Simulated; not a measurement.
# Simulated STM of Al(332), part 3 of 3

Aim: Tersoff-Hamann images and vacuum spectra of Al(332).

unnamed code; plane-wave DFT, PBE, unnamed-code PAW (the session's first sound run).

So far, work function, upper face (eV): step 2 (relaxation) 4.04; step 3 (images and spectra) 4.00.

### Step 4. A changed input

Level of this step: plane-wave DFT, PBE, unnamed-code PAW; Tersoff-Hamann images (unnamed code).

A run with a changed input: it repeats the earlier run that gave the images with kpoints.mp_grid.grid from [20, 6, 1] to [5, 2, 1]; its output block differs too.

Contents of input.yaml:

```yaml
crystal:
  lattice:
    - [2.86378246, 0.0, 0.0]
    - [0.0, 13.4323304, 0.0]
    - [0.0, 0.0, 25.6346290124]
  atoms:
    - { symbol: Al, position: [0.5, 0.54545455, 0.3315827194] }
    - { symbol: Al, position: [0.0, 0.72727273, 0.3484244475] }
    - { symbol: Al, position: [0.5, 0.90909091, 0.3652661756] }
    - { symbol: Al, position: [0.0, 0.09090909, 0.3821079036] }
    - { symbol: Al, position: [0.5, 0.27272727, 0.3989496317] }
    - { symbol: Al, position: [0.0, 0.45454545, 0.4157913597] }
    - { symbol: Al, position: [0.5, 0.63636364, 0.4326330878] }
    - { symbol: Al, position: [0.0, 0.8169475679, 0.4496164248] }
    - { symbol: Al, position: [0.5, 1.26359e-05, 0.4657557203] }
    - { symbol: Al, position: [0.0, 0.1861822512, 0.4841295189] }
    - { symbol: Al, position: [0.5, 0.3664497761, 0.4998513024] }
    - { symbol: Al, position: [0.0, 0.5485570777, 0.5150596109] }
    - { symbol: Al, position: [0.5, 0.7313131564, 0.5337072913] }
    - { symbol: Al, position: [0.0, 0.913097559, 0.5495716555] }
    - { symbol: Al, position: [0.5, 0.0962663678, 0.5650842263] }
    - { symbol: Al, position: [0.0, 0.2839037413, 0.5860402238] }
    - { symbol: Al, position: [0.5, 0.463056244, 0.5996529008] }
    - { symbol: Al, position: [0.0, 0.6413632217, 0.617622666] }
    - { symbol: Al, position: [0.5, 0.8187886566, 0.6361590885] }
    - { symbol: Al, position: [0.0, -0.0029078474, 0.6496749992] }
    - { symbol: Al, position: [0.5, 0.1774427511, 0.663166624] }
kpoints:
  mp_grid: { grid: [5, 2, 1] }
hamiltonian:
  xc: pbe
scf:
  occupations: { method: fermi_dirac, width: 0.05 }
  convergence: { dr2_threshold: 1.0e-09 }
  n_extra_bands: 39
efield:
  axis: 3
  dipole_correction: true
  ramp_position: 0.97
  ramp_width: 0.06
output:
  band_densities: [{ e_range: [-1.0, 0] }, { e_range: [0, 1.0] }]
  write_potential: true
  write_density: true
  volumetric_format: npy
```

Started as:

```bash
$ dft run input.yaml --threads 2 --pin off --max-ram 3072MiB --backend cpu --events-out ev --progress --plain --runs-dir out
```

Numbers of over 12 decimals in the logs are rounded to 6 here.

The program printed:

```text
[...]
Crystal: 21 atoms, lattice volume = 986.094 Å³
Basis set: ecut = 420 eV, 19269 PW (Γ)
Bands: 71, of which v1, the nominal top of the filled ones, is band 32 counted from 1 (31 counted from 0)
Symmetry: 2 space group operations
[...]
k-points: 6 of 10
[...]
SCF iter   1: F=—  HF=-11283.025266 eV  |F-HF|=—  |Δ(HF+E_count)|=         —  Δρ=1.70e-3  dr2=1.55e-1  ethr=1.77e-3  p=-0.004 e·Å  D=-7.24e-4 V/Å  ΔV_dip=0.02 eV  dr2_dipole=6.66e-3  V_vac-E_F(+/−)=3.94/3.92 eV  ⟨swp⟩=8.2  Hψ=2365  notcnv=0  defer=111
[...]
SCF iter  10: F=-11283.008942 eV  HF=-11283.008942 eV  |F-HF|=1.13e-10  |Δ(HF+E_count)|=  6.48e-10  Δρ=6.26e-8  dr2=2.04e-10  ethr=1.59e-12  p=0.004 e·Å  D=6.49e-4 V/Å  ΔV_dip=-0.02 eV  dr2_dipole=7.40e-12  V_vac-E_F(+/−)=3.99/4.01 eV  ⟨swp⟩=48.0  Hψ=3689  notcnv=0
SCF 1 converged in 10 iterations: F = -11283.008942 eV  dr2 = 2.04e-10
[...]
WARN: The output density's exchange-correlation potential varies sharply where the density is thin. Do not read a vacuum level from v_tot or v_xc, or from such a field of the output density. On a cell that repeats whose density bears no net charge and no dipole along the vacuum's axis use v_es (v_loc + v_h of the components); under efield.dipole_correction with no amplitude use v_es + v_field, which holds any externa [...]
SCF converged after 10 iterations
Free energy (F): -11283.008942 eV
[...]
Internal energy: -11282.900669 eV  (E = F + TS)
E sigma→0 (E₀):  -11282.954806 eV
Entropy (-TS):   -0.108272 eV (-5.156 meV/atom)
Fermi energy:    0.268295 eV
Dipole field:    D = 0.000647 V/Å  (p = 0.003526 e·Å, saw-weighted, corrected)
Work function:   Φ+ = 3.9896 eV   Φ− = 4.0061 eV
[...]
--- Band table (eV; the first three rows and the last of 6) ---
  k-point 0: bands = [... 28 lower, -0.3038, -0.2207, -0.0885, 0.2910, 0.8876, 1.3158, 1.5430, 1.9891, ... 35 higher]
  k-point 1: bands = [... 28 lower, -0.1973, -0.1206, 0.0565, 0.4490, 0.4962, 0.6365, 0.9868, 1.2899, ... 35 higher]
  k-point 2: bands = [... 28 lower, 0.1362, 0.3334, 0.5674, 0.8534, 0.9510, 1.2553, 1.3800, 1.5489, ... 35 higher]
  k-point 5: bands = [... 28 lower, -0.7809, -0.5341, -0.2066, 0.1435, 0.2330, 0.2769, 0.3649, 0.5490, ... 35 higher]
--- Band densities, each state counted as filled ---
  window                                       electrons  max residual (eV)  cut levels
  e_range: [-1, 0]                              8.600000             6.0e-6           0
  e_range: [0, 1]                              10.400000             2.9e-4           0
```

Elapsed: 73 s, on 2 threads of Arm Neoverse N1, shared host; peak memory 1.2 GiB.

```csv
quantity,this run,earlier run,difference
"work function, upper face (eV)",3.990,4.005,-0.015
dipole along the normal (e·Å),0.003526,0.002442,0.0011
decay constant at -1 V (Å⁻¹),1.139,1.128,0.012
"corrugation at -1 V, setpoint from 3.5 Å (Å)",1.465,1.450,0.015
decay constant at +1 V (Å⁻¹),1.041,1.026,0.015
"corrugation at +1 V, setpoint from 3.5 Å (Å)",1.452,1.400,0.052
```

What moves beyond 0.01 in its unit (for the dipole 0.5 % and 5e-5 e·Å, for corrugations under 0.1 Å a tenth of their size): dipole along the normal (+0.00108 e·Å), corrugation at +1 V, setpoint from 3.5 Å (+0.0521 Å), work function, upper face (-0.0153 eV), decay constant at +1 V (+0.0152 Å⁻¹) and corrugation at -1 V, setpoint from 3.5 Å (+0.015 Å), among others.

The change shows in the results, which are not taken further.

### Step 5. Varying the input

This step: plane-wave DFT, PBE, unnamed-code PAW; Tersoff-Hamann images, but for the change named below (unnamed code).

Another changed input: it repeats the earlier run that gave the images with hamiltonian.pseudopotentials to kind: paw, source: jth, basis.ecutrho_ratio to 8 and basis.xc_grid to 2; its output block differs too.

Changes to input.yaml since step 4:

```diff
@@ -28,5 +28,6 @@
 kpoints:
-  mp_grid: { grid: [5, 2, 1] }
+  mp_grid: { grid: [20, 6, 1] }
 hamiltonian:
   xc: pbe
+  pseudopotentials: { kind: paw, source: jth }
 scf:
@@ -45 +46,4 @@
   volumetric_format: npy
+basis:
+  ecutrho_ratio: 8
+  xc_grid: 2
```

The program printed:

```text
Warning: <dir> the checks of this Al dataset prove no rule for summing its radial tables, as where they were carried onto another mesh than they were made on, and Gregory's rule is taken, under which a leading mesh point left out moves its sums only by what lay on the interval it spanned. That does not make them correct, and they differ from Quantum ESPRESSO's on this file; a re-export a fraction of a mesh step off can move them. hamiltonian.pseudopotentials.radial_quadrature: simpson_from_first_knot sums it by `pw.x`'s rule; on a PAW file no value gives `pw.x`'s numbers. What more to know: hamiltonian.pseudopotentials.radial_quadrature, in the input reference
[...]
Crystal: 21 atoms, lattice volume = 986.094 Å³
Basis set: ecut = 570 eV, 30585 PW (Γ), exchange–correlation on 64×300×576 points (8 copies of the dense FFT grid, shifted against one another)
Bands: 71, of which v1, the nominal top of the filled ones, is band 32 counted from 1 (31 counted from 0)
Symmetry: 2 space group operations
[...]
k-points: 44 of 120 (time reversal used)
[...]
SCF iter  14: F=-11281.991995 eV  HF=-11281.991995 eV  |F-HF|=4.73e-11  |Δ(HF+E_count)|=  2.00e-11  Δρ=1.09e-8  dr2=2.85e-11  ethr=1.00e-12  p=0.002 e·Å  D=4.47e-4 V/Å  ΔV_dip=-0.01 eV  dr2_dipole=4.84e-12  V_vac-E_F(+/−)=4.01/4.02 eV  ⟨swp⟩=2.0  Hψ=4624  notcnv=0
SCF 1 converged in 14 iterations: F = -11281.991995 eV  dr2 = 2.85e-11
[...]
SCF converged after 14 iterations
an eigenvalue changed by more than its tolerance at an iteration that met the thresholds in force, so the SCF went on 6 times, its first undamped step at iteration 9: the last check was not made
[...]
Free energy (F): -11281.991995 eV
[...]
Internal energy: -11281.907560 eV  (E = F + TS)
E sigma→0 (E₀):  -11281.949777 eV
Entropy (-TS):   -0.084435 eV (-4.021 meV/atom)
Fermi energy:    0.247674 eV
Dipole field:    D = 0.000446 V/Å  (p = 0.002428 e·Å, saw-weighted, corrected)
Work function:   Φ+ = 4.0075 eV   Φ− = 4.0189 eV
[...]
--- Band table (eV; the first three rows and the last of 44) ---
  k-point 0: bands = [... 28 lower, -0.2957, -0.2163, -0.0759, 0.2858, 0.8832, 1.3105, 1.5341, 1.9995, ... 35 higher]
  k-point 1: bands = [... 28 lower, -0.5850, -0.1046, 0.2632, 0.4793, 0.8268, 1.0889, 1.2209, 1.5175, ... 35 higher]
  k-point 2: bands = [... 28 lower, -0.3917, -0.1174, 0.2840, 0.4828, 0.5535, 0.8889, 1.0897, 1.3012, ... 35 higher]
  k-point 43: bands = [... 28 lower, -0.8272, -0.5999, -0.4068, -0.3643, -0.1643, -0.0941, -0.0501, 0.0362, ... 35 higher]
--- Band densities, each state counted as filled ---
  window                                       electrons  max residual (eV)  cut levels
  e_range: [-1, 0]                              8.883333             3.0e-7           0
  e_range: [0, 1]                              10.566667             4.8e-4           0
```

It took 24 min on 2 threads; peak memory 2.8 GiB; 37 min of CPU time.

This step gave:

| Quantity | Value |
| --- | --- |
| energy at zero smearing | -11281.9498 eV |
| work function, upper face | 4.008 eV |
| dipole along the normal | 0.002428 e·Å |
| decay constant at -1 V | 1.127 Å⁻¹ |
| decay constant at +1 V | 1.025 Å⁻¹ |

Tip height over the top atom over a1 and a2. Constant current at the density 4.445e-05 e/Å^3, sample bias -1 V.

Values in Å, 22 rows by 16 columns, each cell a mean:
```
3.62 3.62 3.62 3.61 3.61 3.61 3.60 3.60 3.60 3.60 3.60 3.61 3.61 3.61 3.62 3.62
3.59 3.59 3.59 3.58 3.58 3.58 3.58 3.57 3.57 3.57 3.58 3.58 3.58 3.58 3.59 3.59
3.53 3.53 3.53 3.53 3.53 3.53 3.53 3.53 3.53 3.53 3.53 3.53 3.53 3.53 3.53 3.53
3.45 3.45 3.46 3.46 3.46 3.46 3.47 3.47 3.47 3.47 3.47 3.46 3.46 3.46 3.46 3.45
3.39 3.39 3.39 3.39 3.40 3.40 3.40 3.40 3.41 3.40 3.40 3.40 3.40 3.39 3.39 3.39
3.30 3.30 3.30 3.30 3.30 3.31 3.31 3.31 3.31 3.31 3.31 3.31 3.30 3.30 3.30 3.30
3.18 3.18 3.18 3.18 3.18 3.18 3.19 3.19 3.19 3.19 3.19 3.18 3.18 3.18 3.18 3.18
3.06 3.06 3.06 3.06 3.05 3.05 3.05 3.05 3.05 3.05 3.05 3.05 3.05 3.06 3.06 3.06
2.89 2.89 2.89 2.88 2.88 2.88 2.88 2.88 2.88 2.88 2.88 2.88 2.88 2.88 2.89 2.89
2.71 2.71 2.71 2.71 2.71 2.70 2.70 2.70 2.70 2.70 2.70 2.70 2.71 2.71 2.71 2.71
2.55 2.55 2.55 2.55 2.55 2.55 2.56 2.56 2.56 2.56 2.56 2.55 2.55 2.55 2.55 2.55
2.48 2.48 2.49 2.49 2.50 2.51 2.51 2.52 2.52 2.52 2.51 2.51 2.50 2.49 2.49 2.48
2.65 2.66 2.66 2.67 2.68 2.69 2.70 2.71 2.71 2.71 2.70 2.69 2.68 2.67 2.66 2.66
3.03 3.03 3.04 3.05 3.06 3.07 3.08 3.08 3.09 3.08 3.08 3.07 3.06 3.05 3.04 3.03
3.43 3.43 3.44 3.45 3.46 3.47 3.48 3.48 3.48 3.48 3.48 3.47 3.46 3.45 3.44 3.43
3.67 3.67 3.68 3.69 3.70 3.70 3.71 3.72 3.72 3.72 3.71 3.70 3.70 3.69 3.68 3.67
3.82 3.82 3.82 3.83 3.84 3.85 3.86 3.86 3.86 3.86 3.86 3.85 3.84 3.83 3.82 3.82
3.85 3.85 3.86 3.87 3.88 3.89 3.89 3.90 3.90 3.90 3.89 3.89 3.88 3.87 3.86 3.85
3.80 3.80 3.81 3.81 3.83 3.84 3.84 3.85 3.85 3.85 3.84 3.84 3.83 3.81 3.81 3.80
3.69 3.69 3.69 3.70 3.71 3.72 3.72 3.73 3.73 3.73 3.72 3.72 3.71 3.70 3.69 3.69
3.62 3.62 3.62 3.62 3.63 3.63 3.63 3.63 3.63 3.63 3.63 3.63 3.63 3.62 3.62 3.62
3.62 3.62 3.62 3.61 3.61 3.61 3.61 3.60 3.60 3.60 3.61 3.61 3.61 3.61 3.62 3.62
```
Columns: a1 from 0 to 0.938; rows upwards: a2 from 0 to 0.967.

Tip height over the top atom over a1 and a2. Constant current at the density 1.254e-04 e/Å^3, sample bias +1 V.

Values in Å, 22 rows by 16 columns, each cell a mean:
```
3.65 3.65 3.64 3.64 3.64 3.63 3.63 3.62 3.62 3.62 3.63 3.63 3.64 3.64 3.64 3.65
3.54 3.54 3.54 3.54 3.53 3.53 3.52 3.52 3.52 3.52 3.52 3.53 3.53 3.54 3.54 3.54
3.42 3.42 3.42 3.41 3.41 3.41 3.41 3.41 3.41 3.41 3.41 3.41 3.41 3.41 3.42 3.42
3.27 3.27 3.27 3.27 3.27 3.28 3.28 3.28 3.28 3.28 3.28 3.28 3.27 3.27 3.27 3.27
3.14 3.14 3.14 3.14 3.15 3.15 3.16 3.16 3.16 3.16 3.16 3.15 3.15 3.14 3.14 3.14
3.00 3.00 3.00 3.00 3.01 3.01 3.02 3.02 3.02 3.02 3.02 3.01 3.01 3.00 3.00 3.00
2.89 2.89 2.89 2.89 2.89 2.89 2.89 2.90 2.90 2.90 2.89 2.89 2.89 2.89 2.89 2.89
2.83 2.83 2.83 2.83 2.83 2.82 2.82 2.82 2.82 2.82 2.82 2.82 2.83 2.83 2.83 2.83
2.77 2.77 2.77 2.76 2.76 2.75 2.75 2.74 2.74 2.74 2.75 2.75 2.76 2.76 2.77 2.77
2.70 2.69 2.69 2.69 2.68 2.68 2.68 2.67 2.67 2.67 2.68 2.68 2.68 2.69 2.69 2.69
2.62 2.62 2.62 2.62 2.62 2.62 2.62 2.61 2.61 2.61 2.62 2.62 2.62 2.62 2.62 2.62
2.59 2.59 2.60 2.60 2.60 2.61 2.61 2.61 2.61 2.61 2.61 2.61 2.60 2.60 2.60 2.59
2.70 2.70 2.71 2.71 2.72 2.73 2.73 2.74 2.74 2.74 2.73 2.73 2.72 2.71 2.71 2.70
2.98 2.99 2.99 3.00 3.02 3.03 3.04 3.04 3.05 3.04 3.04 3.03 3.02 3.00 2.99 2.99
3.37 3.37 3.38 3.39 3.40 3.42 3.43 3.43 3.43 3.43 3.43 3.42 3.40 3.39 3.38 3.37
3.64 3.64 3.65 3.66 3.67 3.68 3.69 3.69 3.70 3.69 3.69 3.68 3.67 3.66 3.65 3.64
3.83 3.83 3.84 3.85 3.86 3.87 3.87 3.88 3.88 3.88 3.87 3.87 3.86 3.85 3.84 3.83
3.92 3.92 3.93 3.93 3.94 3.95 3.96 3.97 3.97 3.97 3.96 3.95 3.94 3.93 3.93 3.92
3.93 3.93 3.94 3.94 3.95 3.96 3.97 3.97 3.97 3.97 3.97 3.96 3.95 3.94 3.94 3.93
3.88 3.89 3.89 3.89 3.90 3.90 3.91 3.91 3.91 3.91 3.91 3.90 3.90 3.89 3.89 3.89
3.82 3.82 3.82 3.82 3.82 3.82 3.83 3.83 3.83 3.83 3.83 3.82 3.82 3.82 3.82 3.82
3.75 3.75 3.74 3.74 3.74 3.74 3.74 3.74 3.74 3.74 3.74 3.74 3.74 3.74 3.74 3.75
```
Columns: a1 from 0 to 0.938; rows upwards: a2 from 0 to 0.967.

```csv
quantity,this run,earlier run,difference
"work function, upper face (eV)",4.008,4.005,0.0027
dipole along the normal (e·Å),0.002428,0.002442,-1.4e-5
decay constant at -1 V (Å⁻¹),1.127,1.128,-5.1e-4
"corrugation at -1 V, setpoint from 3.5 Å (Å)",1.449,1.450,-0.0013
decay constant at +1 V (Å⁻¹),1.025,1.026,-0.0011
"corrugation at +1 V, setpoint from 3.5 Å (Å)",1.400,1.400,2.2e-4
```

Nothing in the table moves by 0.01 in its unit (for the dipole 0.5 % and 5e-5 e·Å). The run took 14 SCF cycles against 8.

### Step 6. Results

```yaml
work_function: 4.00 eV
filled_states_sample_bias_minus_0p3_v_setpoint_the_mean_density_at_3p5_a: corrugation 1.4 Å, highest over Al
filled_states_sample_bias_minus_1_v_setpoint_the_mean_density_at_3p5_a: corrugation 1.5 Å, highest over Al
filled_states_sample_bias_minus_2_v_setpoint_the_mean_density_at_3p5_a: corrugation 1.5 Å, highest over Al
empty_states_sample_bias_plus_0p3_v_setpoint_the_mean_density_at_3p5_a: corrugation 1.5 Å, highest 0.9 Å off the nearest upper atom (Al)
empty_states_sample_bias_plus_1_v_setpoint_the_mean_density_at_3p5_a: corrugation 1.4 Å, highest over Al
empty_states_sample_bias_plus_2_v_setpoint_the_mean_density_at_3p5_a: corrugation 1.5 Å, highest over Al
```

**Reading.** The bright spots lie over Al in the filled states and over a point to the side of Al or, by bias and height, over Al in the empty states, with corrugations from 1.4 to 1.5 Å. Between 3 and 5 Å the density falls as exp(−2κz) with κ from 0.99 to 1.17 Å⁻¹, so the current drops by a factor of 7.2 to 10 per ångström. On this stepped face the corrugation is mostly the profile of the step. The Tersoff-Hamann model takes an s-wave tip and leaves out forces between tip and sample. The in-plane cell was held at the value typed in, not relaxed.

[Logs are printed without paths, hosts, clocks, repeated set-up lines and the standing remarks that a program may print on its own settings, such as how far it seeks lower states.]

[Hosts, paths, dates, database ids (printed as entryN), source tags and the programs' standing remarks are cut or masked in the printed files.]
